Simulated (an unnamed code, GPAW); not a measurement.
# 1T-CaI2 bilayer, AB in an electric field

How does 1T-CaI2 bilayer, AB screen a perpendicular field?

Method: unnamed-code plane waves; layer without images along its normal, relaxation of atoms and in-plane cell, with D3(BJ) dispersion, in the first sound run; inputs show where later runs differ, in GPAW 26.7.0 and the unnamed code.

### 1. Set-up

The cell holds 6 atoms: 4 I and 2 Ca. Its edges and angles: a = 4.550 Å, b = 4.550 Å, c = 25.747 Å, α = 90.0°, β = 90.0°, γ = 120.0°. Regions: layer 1: 1T-CaI2, 3 atoms (2 I and 1 Ca); layer 2: 1T-CaI2, 3 atoms (2 I and 1 Ca). Vacuum lies along c.

Coordinates:

```cif
data_structure
_symmetry_space_group_name_H-M 'P 1'
_symmetry_Int_Tables_number 1
_cell_length_a 4.5500
_cell_length_b 4.5500
_cell_length_c 25.7472
_cell_angle_alpha 90.000
_cell_angle_beta 90.000
_cell_angle_gamma 120.000
_cell_volume 461.62
loop_
_atom_site_label
_atom_site_type_symbol
_atom_site_fract_x
_atom_site_fract_y
_atom_site_fract_z
_atom_site_occupancy
I1 I 0.66667 0.33333 0.31071 1
Ca2 Ca 0.00000 0.00000 0.37331 1
I3 I 0.33333 0.66667 0.43592 1
I4 I 0.00000 0.00000 0.56408 1
Ca5 Ca 0.33333 0.66667 0.62669 1
I6 I 0.66667 0.33333 0.68929 1
```

### 2. Relaxing the atoms

Forces are removed first; all later runs use this geometry.

File input.yaml:

```yaml
crystal:
  lattice:
    - [4.55, 0.0, 0.0]
    - [-2.275, 3.9404155872, 0.0]
    - [0.0, 0.0, 25.7471893618]
  atoms:
    - { symbol: I, position: [0.6666666667, 0.3333333333, 0.3107135263] }
    - { symbol: Ca, position: [0.0, 0.0, 0.3733144308] }
    - { symbol: I, position: [0.3333333333, 0.6666666667, 0.4359153352] }
    - { symbol: I, position: [0.0, 0.0, 0.5640846648] }
    - { symbol: Ca, position: [0.3333333333, 0.6666666667, 0.6266855692] }
    - { symbol: I, position: [0.6666666667, 0.3333333333, 0.6892864737] }
  periodic: [true, true, false]
kpoints:
  mp_grid: { grid: [9, 9, 1] }
hamiltonian:
  xc: pbe
  dispersion: d3bj
scf:
  occupations: { method: fermi_dirac, width: 0.05 }
relax:
  f_tol: 0.01
  max_steps: 90
  cell: {}
```

Started as:

```sh
$ dft run input.yaml --threads 4 --pin off --max-ram 8192MiB --backend cpu --events-out ev --progress --plain --runs-dir out
```

Numbers of over 12 decimals in the logs are rounded to 6 here.

The log of the run:

```text
Warning: crystal.periodic: the lattice vector that does not repeat stood 0.000° off the slab's normal, 25.747 Å along it as the deck builds it. The run solves the slab on a vector along the normal, 43.294 Å long, with every atom where it was (on the deck's vector they left 16.00 Å outside them, and the widest stretch free of ions among them is 3.30 Å). A fractional position that the run reports is one of the run's ce [...]
crystal.periodic: the lattice vector that does not repeat stood 0.000° off the slab's normal, 25.747 Å along it as the deck builds it. The run solves the slab on a vector along the normal, 43.294 Å long, with every atom where it was (on the deck's vector they left 16.00 Å outside them, and the widest stretch free of ions among them is 3.30 Å). A fractional position that the run reports is one of the run's cell, which [...]
Engine: dft, x86_64-unknown-linux-gnu
Pseudopotentials: kind: paw
Pseudopotential: I, paw, valence charge 17, recommended cutoff 420 eV (normal), I.paw
Pseudopotential: Ca, paw, valence charge 10, recommended cutoff 420 eV (normal), Ca.paw
Functional definition: PBE
  parameter kappa = 0.804
  parameter beta = 0.066725
  exchange = pbe_x(kappa = kappa, mu = beta*pi^2/3)
  correlation = pbe_c(beta = beta)
Crystal: 6 atoms, lattice volume = 776.220 Å³
Basis set: ecut = 420 eV, 15235 PW (Γ), exchange–correlation on 64×64×600 points (8 copies of the dense FFT grid, shifted against one another)
Bands: 53, of which v1, the nominal top of the filled ones, is band 44 counted from 1 (43 counted from 0)
Symmetry: 12 space group operations
Space group: P-3m1 (ITA 164), of the structure as read, at distance tolerance 9.2e-5 Å
k-points: 12 of 81
Non-local potential: I, projectors of the file, l = 0: 2, l = 1: 2, l = 2: 2, l = 3: 2
Non-local potential: Ca, projectors of the file, l = 0: 3, l = 1: 2, l = 2: 2
PAW form: soft (Blöchl's): semilocal exchange-correlation on the pseudo side does not see the compensation charge
PAW one-centre angular grid: I, 590 points (default); XC on 64 Gauss nodes
PAW one-centre angular grid: Ca, 110 points (default); XC on 64 Gauss nodes
Initial density: superposition of atomic densities (neutral atoms: chi_scale 0, normalization atom), corrected by the library's trained network
Initial wavefunctions: pseudopotential atomic-orbital guess
Functional: x = pbe(κ = 0.804, μ = 0.219515), c = pbe(β = 0.066725)
SCF iter   1: F=—  HF=-33696.548125 eV  |F-HF|=—  |Δ(HF+E_count)|=         —  Δρ=3.61e-4  dr2=3.41e-3  ethr=1.77e-3  ⟨swp⟩=22.8  Hψ=4958  notcnv=0  defer=1
preconditioner: auto → Resta (q_TF=auto, 1.898 Å⁻¹)  ε∞=1.7  [insulator: Δε(μ)=3.672 eV  Ē_g=8.770 eV  σ=0.050 eV  W_gap=1.00  n_scr=116 (ndim 8)  ℏωp=7.5 eV  f_vac=0.693  D(μ)=0.00/eV (n_scr^D=0)  ε∞_Penn≈1.7  vacuum switching on, ρ_ref=5.6e-3 e/Å³]
SCF iter   2: F=—  HF=-33696.550503 eV  |F-HF|=—  |Δ(HF+E_count)|=   2.38e-3  Δρ=2.08e-4  dr2=6.01e-4  ethr=3.88e-6  ⟨swp⟩=3.7  Hψ=1716  notcnv=0  defer=32
SCF iter   3: F=—  HF=-33696.550723 eV  |F-HF|=—  |Δ(HF+E_count)|=   2.20e-4  Δρ=9.71e-5  dr2=9.95e-5  ethr=6.83e-7  ⟨swp⟩=3.4  Hψ=1108  notcnv=0  defer=32
SCF iter   4: F=—  HF=-33696.550984 eV  |F-HF|=—  |Δ(HF+E_count)|=   2.61e-4  Δρ=4.85e-5  dr2=2.41e-5  ethr=1.13e-7  ⟨swp⟩=2.7  Hψ=917  notcnv=0  defer=36
SCF iter   5: F=—  HF=-33696.551027 eV  |F-HF|=—  |Δ(HF+E_count)|=   4.29e-5  Δρ=1.54e-5  dr2=2.09e-6  ethr=2.74e-8  ⟨swp⟩=2.8  Hψ=907  notcnv=0  defer=36
SCF iter   6: F=—  HF=-33696.551031 eV  |F-HF|=—  |Δ(HF+E_count)|=   4.60e-6  Δρ=4.06e-6  dr2=3.18e-7  ethr=2.37e-9  ⟨swp⟩=3.6  Hψ=1299  notcnv=0  defer=36
SCF iter   7: F=-33696.551031 eV  HF=-33696.551031 eV  |F-HF|=1.68e-8  |Δ(HF+E_count)|=   6.17e-8  Δρ=1.48e-6  dr2=1.26e-8  ethr=1.14e-10  ⟨swp⟩=6.5  Hψ=2356  notcnv=0
SCF 1 converged in 7 iterations: F = -33696.551031 eV  dr2 = 1.26e-8
  greatest PAW one-centre occupation: 0.999 electrons in one spin orbital (limit 2), on the I atom at site 3 (counted from 0), in its partial waves of l = 2
relax step   1: F+E_penalty+E_count = -33696.55103150 eV  Δ(F+E_penalty+E_count) = +0.000e0 eV  max|allowed force component| = 4.538e-1 eV/Å  Δτ_max = 0.0000 Å  P = +0.842 N/m  Ω = 776.220 Å³  fix = [c, alpha, beta]  reactions: c +0.000 N/m  (7 SCF iters, dr2 threshold 1.00e-7 eV, accepted)
Crystal: 6 atoms, lattice volume = 762.729 Å³
Basis set: ecut = 420 eV, 14923 PW (Γ), exchange–correlation on 64×64×600 points (8 copies of the dense FFT grid, shifted against one another)
Initial density: handed on by an earlier stage of this run
Initial wavefunctions: those handed on with the density
iter 1 solved again at ethr=1.22e-4 eV; its pass at ethr=3.10e-3 eV (dr2=1.07e-1 eV) is discarded
SCF iter   1: F=—  HF=-33696.651903 eV  |F-HF|=—  |Δ(HF+E_count)|=         —  Δρ=2.50e-3  dr2=9.36e-2  ethr=1.22e-4  ⟨swp⟩=3.0  Hψ=3962  notcnv=0
preconditioner: auto → Resta (q_TF=auto, 1.904 Å⁻¹)  ε∞=1.8  [insulator: Δε(μ)=3.672 eV  Ē_g=8.761 eV  σ=0.050 eV  W_gap=1.00  n_scr=116 (ndim 8)  ℏωp=7.6 eV  f_vac=0.683  D(μ)=0.00/eV (n_scr^D=0)  ε∞_Penn≈1.8  vacuum switching on, ρ_ref=5.6e-3 e/Å³]
SCF iter   2: F=—  HF=-33696.633952 eV  |F-HF|=—  |Δ(HF+E_count)|=   1.80e-2  Δρ=1.26e-3  dr2=8.39e-3  ethr=1.06e-4  ⟨swp⟩=4.8  Hψ=1117  notcnv=0
SCF iter   3: F=—  HF=-33696.633335 eV  |F-HF|=—  |Δ(HF+E_count)|=   6.17e-4  Δρ=6.23e-4  dr2=2.01e-3  ethr=9.54e-6  ⟨swp⟩=3.9  Hψ=1339  notcnv=0
SCF iter   4: F=—  HF=-33696.633664 eV  |F-HF|=—  |Δ(HF+E_count)|=   3.29e-4  Δρ=1.01e-4  dr2=2.41e-4  ethr=2.28e-6  ⟨swp⟩=2.2  Hψ=783  notcnv=0
SCF iter   5: F=—  HF=-33696.633754 eV  |F-HF|=—  |Δ(HF+E_count)|=   9.05e-5  Δρ=4.16e-5  dr2=2.99e-5  ethr=2.74e-7  ⟨swp⟩=3.2  Hψ=1079  notcnv=0
SCF iter   6: F=—  HF=-33696.633758 eV  |F-HF|=—  |Δ(HF+E_count)|=   3.84e-6  Δρ=1.62e-5  dr2=1.83e-6  ethr=3.40e-8  ⟨swp⟩=3.0  Hψ=909  notcnv=0
SCF iter   7: F=-33696.633760 eV  HF=-33696.633759 eV  |F-HF|=9.98e-8  |Δ(HF+E_count)|=   1.55e-6  Δρ=3.33e-6  dr2=8.68e-8  ethr=6.82e-10  ⟨swp⟩=6.8  Hψ=2511  notcnv=0
SCF 2 converged in 7 iterations: F = -33696.633760 eV  dr2 = 8.68e-8
relax step   2: F+E_penalty+E_count = -33696.63375957 eV  Δ(F+E_penalty+E_count) = -8.273e-2 eV  max|allowed force component| = 2.912e-1 eV/Å  Δτ_max = 0.1924 Å  P = -0.948 N/m  Ω = 762.729 Å³  energy of the carried Pulay correction = +3.166e-4 eV  fix = [c, alpha, beta]  reactions: c -0.000 N/m  (7 SCF iters, dr2 threshold 6.00e-7 eV, accepted)
Crystal: 6 atoms, lattice volume = 756.030 Å³
Basis set: ecut = 420 eV, 14839 PW (Γ), exchange–correlation on 64×64×600 points (8 copies of the dense FFT grid, shifted against one another)
iter 1 solved again at ethr=2.69e-5 eV; its pass at ethr=3.10e-3 eV (dr2=2.36e-2 eV) is discarded
SCF iter   1: F=—  HF=-33696.671121 eV  |F-HF|=—  |Δ(HF+E_count)|=         —  Δρ=2.50e-3  dr2=2.82e-2  ethr=2.69e-5  ⟨swp⟩=3.2  Hψ=4211  notcnv=0
preconditioner: auto → Resta (q_TF=auto, 1.906 Å⁻¹)  ε∞=1.8  [insulator: Δε(μ)=3.679 eV  Ē_g=8.648 eV  σ=0.050 eV  W_gap=1.00  n_scr=104 (ndim 8)  ℏωp=7.6 eV  f_vac=0.679  D(μ)=0.00/eV (n_scr^D=0)  ε∞_Penn≈1.8  vacuum switching on, ρ_ref=5.4e-3 e/Å³]
SCF iter   2: F=—  HF=-33696.674828 eV  |F-HF|=—  |Δ(HF+E_count)|=   3.71e-3  Δρ=1.24e-3  dr2=6.04e-3  ethr=2.69e-5  ⟨swp⟩=3.2  Hψ=1089  notcnv=0
SCF iter   3: F=—  HF=-33696.677822 eV  |F-HF|=—  |Δ(HF+E_count)|=   2.99e-3  Δρ=4.70e-4  dr2=2.06e-3  ethr=6.86e-6  ⟨swp⟩=2.9  Hψ=932  notcnv=0
SCF iter   4: F=—  HF=-33696.678145 eV  |F-HF|=—  |Δ(HF+E_count)|=   3.23e-4  Δρ=6.13e-5  dr2=8.35e-5  ethr=2.34e-6  ⟨swp⟩=3.1  Hψ=1113  notcnv=0
SCF iter   5: F=—  HF=-33696.678246 eV  |F-HF|=—  |Δ(HF+E_count)|=   1.00e-4  Δρ=3.57e-5  dr2=1.15e-5  ethr=9.48e-8  ⟨swp⟩=3.8  Hψ=1299  notcnv=0
SCF iter   6: F=—  HF=-33696.678249 eV  |F-HF|=—  |Δ(HF+E_count)|=   3.55e-6  Δρ=1.20e-5  dr2=9.91e-7  ethr=1.31e-8  ⟨swp⟩=2.7  Hψ=949  notcnv=0
SCF iter   7: F=-33696.678250 eV  HF=-33696.678250 eV  |F-HF|=6.77e-8  |Δ(HF+E_count)|=   9.68e-7  Δρ=2.36e-6  dr2=3.39e-8  ethr=6.82e-10  ⟨swp⟩=6.1  Hψ=2327  notcnv=0
SCF 3 converged in 7 iterations: F = -33696.678250 eV  dr2 = 3.39e-8
relax step   3: F+E_penalty+E_count = -33696.67825029 eV  Δ(F+E_penalty+E_count) = -4.449e-2 eV  max|allowed force component| = 3.891e-2 eV/Å  Δτ_max = 0.1455 Å  P = -0.534 N/m  Ω = 756.030 Å³  energy of the carried Pulay correction = +4.759e-4 eV  fix = [c, alpha, beta]  reactions: c -0.000 N/m  (7 SCF iters, dr2 threshold 6.00e-7 eV, accepted)
[...]
relax step   4: F+E_penalty+E_count = -33696.68384004 eV  Δ(F+E_penalty+E_count) = -5.590e-3 eV  max|allowed force component| = 4.846e-3 eV/Å  Δτ_max = 0.0579 Å  P = -0.372 N/m  Ω = 750.323 Å³  energy of the carried Pulay correction = +6.127e-4 eV  fix = [c, alpha, beta]  reactions: c -0.000 N/m  (6 SCF iters, dr2 threshold 1.83e-7 eV, accepted)
[...]
relax step   5: F+E_penalty+E_count = -33696.68644034 eV  Δ(F+E_penalty+E_count) = -2.600e-3 eV  max|allowed force component| = 1.322e-2 eV/Å  Δτ_max = 0.0485 Å  P = -0.161 N/m  Ω = 743.427 Å³  energy of the carried Pulay correction = +7.794e-4 eV  fix = [c, alpha, beta]  reactions: c -0.000 N/m  (7 SCF iters, dr2 threshold 8.87e-8 eV, accepted)
[...]
relax step   6: F+E_penalty+E_count = -33696.68740978 eV  Δ(F+E_penalty+E_count) = -9.694e-4 eV  max|allowed force component| = 7.016e-3 eV/Å  Δτ_max = 0.0181 Å  P = -0.031 N/m  Ω = 738.586 Å³  energy of the carried Pulay correction = +8.973e-4 eV  fix = [c, alpha, beta]  reactions: c -0.000 N/m  (6 SCF iters, dr2 threshold 1.67e-8 eV, accepted)
Basis set: ecut = 420 eV, 14515 PW (Γ), exchange–correlation on 60×60×600 points (8 copies of the dense FFT grid, shifted against one another)
Initial wavefunctions: pseudopotential atomic-orbital guess (no wavefunctions were taken with the density)
iter 1 solved again at ethr=5.65e-7 eV; its pass at ethr=3.10e-3 eV (dr2=4.97e-4 eV) is discarded
SCF iter   1: F=—  HF=-33696.686364 eV  |F-HF|=—  |Δ(HF+E_count)|=         —  Δρ=2.11e-5  dr2=4.76e-7  ethr=5.65e-7  ⟨swp⟩=6.2  Hψ=6940  notcnv=0
eigensolver tolerance schedule: the retry pair's looser diagonalisation over-reported the residual by 1044.87 of it (diagonalisation noise at 0.24 of the residual, at the tolerance the schedule requests for it); recorded, not acted on — ethr = c·dr2/N_el stays at c = 1.0e-1
preconditioner: auto → Resta (q_TF=auto, 1.914 Å⁻¹)  ε∞=1.8  [insulator: Δε(μ)=3.682 eV  Ē_g=8.718 eV  σ=0.050 eV  W_gap=1.00  n_scr=104 (ndim 8)  ℏωp=7.7 eV  f_vac=0.674  D(μ)=0.00/eV (n_scr^D=0)  ε∞_Penn≈1.8  vacuum switching on, ρ_ref=5.5e-3 e/Å³]
SCF iter   2: F=—  HF=-33696.686472 eV  |F-HF|=—  |Δ(HF+E_count)|=   1.08e-4  Δρ=1.04e-5  dr2=1.17e-7  ethr=5.40e-10  ⟨swp⟩=4.9  Hψ=2066  notcnv=0
SCF iter   3: F=—  HF=-33696.686472 eV  |F-HF|=—  |Δ(HF+E_count)|=   1.18e-7  Δρ=1.28e-6  dr2=1.19e-8  ethr=1.33e-10  ⟨swp⟩=2.1  Hψ=1181  notcnv=0
SCF iter   4: F=—  HF=-33696.686472 eV  |F-HF|=—  |Δ(HF+E_count)|=   3.12e-9  Δρ=4.48e-7  dr2=1.26e-9  ethr=1.36e-11  ⟨swp⟩=3.0  Hψ=1162  notcnv=0
SCF iter   5: F=—  HF=-33696.686472 eV  |F-HF|=—  |Δ(HF+E_count)|=  3.49e-10  Δρ=1.80e-7  dr2=9.28e-10  ethr=1.44e-12  ⟨swp⟩=3.1  Hψ=1208  notcnv=0
SCF iter   6: F=—  HF=-33696.686472 eV  |F-HF|=—  |Δ(HF+E_count)|=  1.02e-10  Δρ=4.60e-8  dr2=2.03e-11  ethr=1.05e-12  ⟨swp⟩=2.4  Hψ=951  notcnv=0
SCF iter   7: F=-33696.686472 eV  HF=-33696.686472 eV  |F-HF|=3.64e-11  |Δ(HF+E_count)|=  5.09e-11  Δρ=1.73e-8  dr2=5.01e-12  ethr=1.00e-12  ⟨swp⟩=8.9  Hψ=3194  notcnv=0
SCF 7 converged in 7 iterations: F = -33696.686472 eV  dr2 = 5.01e-12
relax step   7: F+E_penalty+E_count = -33696.68647207 eV  Δ(F+E_penalty+E_count) = +9.377e-4 eV  max|allowed force component| = 7.028e-3 eV/Å  Δτ_max = 0.0000 Å  P = -0.031 N/m  Ω = 738.586 Å³  fix = [c, alpha, beta]  reactions: c -0.000 N/m  stress off target by 3.09e-2 N/m on what of the cell is left free  SCF on the basis re-selected at this cell (its energy is not comparable with the rows above)  (7 SCF iters)
basis re-selected at this cell: Δ(F+E_penalty+E_count) = +9.377e-4 eV, ΔP = +0.000 N/m vs the last step (what re-selecting the basis moved, of the pressure what is left beyond the Pulay correction that the steps carried, after the strain that the cell walked since its last selection, with what the two solves' SCF thresholds leave and, on support functions, any second-order correction that the steps lacked; it is no measure of the basis error at this ecutwfc). The dense FFT grid was sized anew with the basis: this SCF ran on 30×30×300 points, the steps before it on 32×32×300, so part of this shift can come from that change (see relax.cell in the input reference). [rest of the remark cut]
SCF converged after 7 iterations
Free energy (F): -33696.686472 eV
Harris-Foulkes:  -33696.686472 eV  (|F-HF|=3.64e-11)
Internal energy: -33696.686472 eV  (E = F + TS)
E sigma→0 (E₀):  -33696.686472 eV
Fermi energy:    -4.775191 eV
--- Per-component energies (eV) ---
  E_band       = -2832.937106
  E_kinetic    = 1311.070612
  E_local      = -271728.830371  (includes V_loc(G=0)·N_el)
  E_nonlocal   = -234.248971
  E_hartree    = 135238.071854
  E_xc         = -787.416941
  E_vxc        = -857.606418  (∫ρ·V_xc dr)
  E_paw        = -20984.067670  (= ΣΔE_a)
  E_vpaw       = -1799.465788  (= ΣTr[D̂ρ^β])
  E_aug_tail   = -0.000059  (compensation charges beyond the density's cutoff)
  E_ewald      = 123490.249263
  E_disp       = -1.514189  (pairwise vdW)
  E_smearing   = -0.000000  (= −TS)
  E_closure    = -0.000000  (closes the sum)
  Σ components = -33696.686472   (vs F -33696.686472, Δ=0.00e0)
--- Forces (eV/Å), atoms counted from 1 ---
  atom   1  I     -0.00000000     0.00000000     0.00702790
  atom   2  Ca     0.00000000    -0.00000000    -0.00320819
  atom   3  I      0.00000000    -0.00000000    -0.00374123
  atom   4  I     -0.00000000     0.00000000     0.00374123
  atom   5  Ca    -0.00000000     0.00000000     0.00320819
  atom   6  I      0.00000000    -0.00000000    -0.00702790
  max |Σ_I F_I| component: 5.78e-19 eV/Å
--- 2D stress c σ (N/m, compression-positive) ---
       -0.030918      -0.000000       0.000000
       -0.000000      -0.030918      -0.000000
        0.000000      -0.000000      -0.000000
  P = ½ c Tr σ = -0.0309 N/m
--- Relaxed structure (6 steps of the walk, 6 accepted, 1 SCFs on fresh bases) ---
  F+E_penalty+E_count = -33696.68647207 eV   max|allowed force component| = 7.028e-3 eV/Å   (the final SCF, on the basis selected at the relaxed cell)
  cell:  # Å, volume = 738.5861 Å³
    - [4.438329, 0, 0]
    - [-2.219164, 3.843706, 0]
    - [0, 0, 43.294379]
  atoms:
    - { symbol: I, position: [0.666667, 0.333333, 0.175340] }
    - { symbol: Ca, position: [0, 0, 0.216695] }
    - { symbol: I, position: [0.333333, 0.666667, 0.257898] }
    - { symbol: I, position: [0, 0, 0.336803] }
    - { symbol: Ca, position: [0.333333, 0.666667, 0.378006] }
    - { symbol: I, position: [0.666667, 0.333333, 0.419361] }
```

Elapsed: 33 s, on 4 threads of Intel Xeon Platinum 8488C (Sapphire Rapids), shared host; peak memory 1.5 GiB; 2.1 min of CPU time.

Relaxation path:

| step | energy less that of the first step (eV) | largest force component (eV/Å) | volume (Å³) |
| --- | --- | --- | --- |
| 1 | 0.0000 | 0.4538 | 776.22 |
| 2 | -0.0827 | 0.2912 | 762.73 |
| 3 | -0.1272 | 0.0389 | 756.03 |
| 4 | -0.1328 | 0.0048 | 750.32 |
| 5 | -0.1354 | 0.0132 | 743.43 |
| 6 | -0.1364 | 0.0070 | 738.59 |
| 7* | -0.1354 | 0.0070 | 738.59 |

Relaxation steps marked * repeat the geometry before them on a plane-wave basis chosen anew for their cell, so energy and pressure can jump there.

The run keeps the 12 symmetry operations that it works with, so distortions that break them were not tested.

| cell as run | before | after | change |
| --- | --- | --- | --- |
| a (Å) | 4.550 | 4.438 | -2.5 % |
| b (Å) | 4.550 | 4.438 | -2.5 % |

The atoms that moved most (Å, along periodic axes as changes of fractional coordinates times the final cell, across vacuum about the mean position):

| atom | dx | dy | dz | length |
| --- | --- | --- | --- | --- |
| I6 | 0.000 | 0.000 | 0.409 | 0.409 |
| I1 | 0.000 | 0.000 | -0.409 | 0.409 |
| Ca2 | 0.000 | 0.000 | -0.230 | 0.230 |
| Ca5 | 0.000 | 0.000 | 0.230 | 0.230 |
| I4 | 0.000 | 0.000 | 0.058 | 0.058 |
| I3 | 0.000 | 0.000 | -0.058 | 0.058 |

Final coordinates:

```xyz
6
Lattice="4.4383 0.0000 0.0000 -2.2192 3.8437 0.0000 0.0000 0.0000 43.2944" Properties=species:S:1:pos:R:3
I     2.2192    1.2812    7.5912
Ca    0.0000    0.0000    9.3817
I     0.0000    2.5625   11.1655
I     0.0000    0.0000   14.5817
Ca    0.0000    2.5625   16.3655
I     2.2192    1.2812   18.1560
```

This step gave:

```yaml
free_energy: -33696.6865 eV
gap_by_band_count: 3.682 eV
symmetry_operations: 12
```

The relaxation lowered the energy of the cell by 0.135 eV.

[end of part 1 of 3]

[Logs are printed without paths, hosts, clocks, repeated set-up lines and the standing remarks that a program may print on its own settings, such as how far it seeks lower states.]

[Hosts, paths, dates, database ids (printed as entryN), source tags and the programs' standing remarks are cut or masked in the printed files.]
